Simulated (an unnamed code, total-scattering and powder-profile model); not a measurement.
**BaTi3Ni: G(r) from the structure**

Space group I4mm (no. 107), a = 4.2575 Å, c = 11.8975 Å.

```csv
site,atom,x,y,z
2a,Ba,1/2,1/2,0.4962
2a,Ni,1/2,1/2,0.1205
2a,Ti,0,0,0.3896
4b,Ti,1/2,0,0.2383
```

A made-up structure: cell and coordinates come from a PBE relaxation of a made-up starting structure.

Simulated PDF in the usual small-box form: Gaussian pair peaks weighted by bi bj/⟨b⟩² (atomic numbers for X-rays), the baseline −4πρ₀r, resolution damping and a Fourier cut at Qmax. Settings: X-ray weights (bi = Z), Uiso Ba 0.0102, Ni 0.0141, Ti 0.0148 Å², Qmax 22 Å⁻¹, Qdamp 0.045 Å⁻¹, Qbroad 0.02 Å⁻¹, δ₂ 2.5 Å², r up to 15.0 Å.

Predict G(r) up to 15 Å.

| maximum (Å) | G (Å⁻²) | heaviest pairs near it |
| --- | --- | --- |
| 2.63 | 0.2 | Ni–Ti 2.549 to 2.747 Å, 5 per Ni on average |
| 3.34 | 2.6 | Ba–Ni 3.354 Å, 4 per Ba on average; Ba–Ti 3.267 Å, 4 per Ba on average |
| 4.28 | 1.3 | Ba–Ba 4.258 Å, 4 per Ba on average; Ti–Ti 4.258 Å, 4 per Ti on average; Ni–Ti 4.395 Å, 4 per Ni on average |

Weights bi bj/⟨b⟩² an atom pair: Ba–Ba 3.48, Ba–Ni 1.74, Ba–Ti 1.37, Ni–Ni 0.87, Ni–Ti 0.68, Ti–Ti 0.54.

Further pairs under 3.3 Å, not among the heaviest above: Ti–Ti 2.788 Å, 2.7 per Ti; Ti–Ti 3.011 Å, 2.7 per Ti.

Maxima of clear prominence from the shortest distance on, r in Å (G in Å⁻²): 2.63 (0.2), 3.34 (2.6), 4.28 (1.3), 5.01 (0.0), 5.62 (0.7), 6.11 (0.1), 6.73 (4.0), 7.54 (-0.9), 9.02 (5.0), 10.93 (4.2), 11.88 (-0.3), 12.45 (3.7), 13.77 (3.0).

```text
 0.90  -0.52   1.00  -0.58   1.10  -0.64   1.20  -0.70
 1.30  -0.76   1.40  -0.82   1.50  -0.87   1.60  -0.93
 1.70  -0.99   1.80  -1.04   1.90  -1.10   2.00  -1.16
 2.10  -1.21   2.20  -1.24   2.30  -1.11   2.40  -0.66
 2.50  -0.09   2.60   0.22   2.70   0.17   2.80  -0.01
 2.90  -0.19   3.00  -0.24   3.10   0.30   3.20   1.53
 3.30   2.51   3.40   2.37   3.50   1.67   3.60   1.23
 3.70   0.76   3.80  -0.18   3.90  -1.12   4.00  -1.34
 4.10  -0.49   4.20   0.81   4.30   1.26   4.40   0.50
 4.50  -0.51   4.60  -1.09   4.70  -1.25   4.80  -0.99
 4.90  -0.41   5.00  -0.04   5.10  -0.35   5.20  -1.16
 5.30  -1.67   5.40  -1.22   5.50  -0.10   5.60   0.64
 5.70   0.30   5.80  -0.51   5.90  -0.66   6.00  -0.17
 6.10   0.11   6.20  -0.03   6.30  -0.24   6.40   0.03
 6.50   1.23   6.60   2.95   6.70   3.96   6.80   3.67
 6.90   2.46   7.00   0.85   7.10  -0.67   7.20  -1.58
 7.30  -1.68   7.40  -1.28   7.50  -0.91   7.60  -0.95
 7.70  -1.32   7.80  -1.80   7.90  -2.18   8.00  -2.21
 8.10  -1.75   8.20  -1.06   8.30  -0.59   8.40  -0.45
 8.50  -0.54   8.60  -0.76   8.70  -0.51   8.80   1.03
 8.90   3.44   9.00   4.91   9.10   4.45   9.20   2.90
 9.30   1.58   9.40   1.00   9.50   0.80   9.60   0.26
 9.70  -0.79   9.80  -1.74   9.90  -2.16  10.00  -2.28
10.10  -2.44  10.20  -2.75  10.30  -2.93  10.40  -2.60
10.50  -1.72  10.60  -0.44  10.70   1.22  10.80   2.99
10.90   4.10  11.00   3.83  11.10   2.31  11.20   0.36
11.30  -1.12  11.40  -1.82  11.50  -1.91  11.60  -1.61
11.70  -1.05  11.80  -0.50
```
(pairs of r in Å and G in Å⁻²)

Cost of the run (unnamed code, cell relaxation, PBE, spin-polarised, BaTi3Ni, 5 atoms, k-mesh 9×9×9, cutoff 420 eV): 5.3 min of wall time on 4 threads of Arm Neoverse V2, shared host.

[Logs are printed without paths, hosts, clocks, repeated set-up lines and the standing remarks that a program may print on its own settings, such as how far it seeks lower states.]

[A formula made up here can match a known compound.]
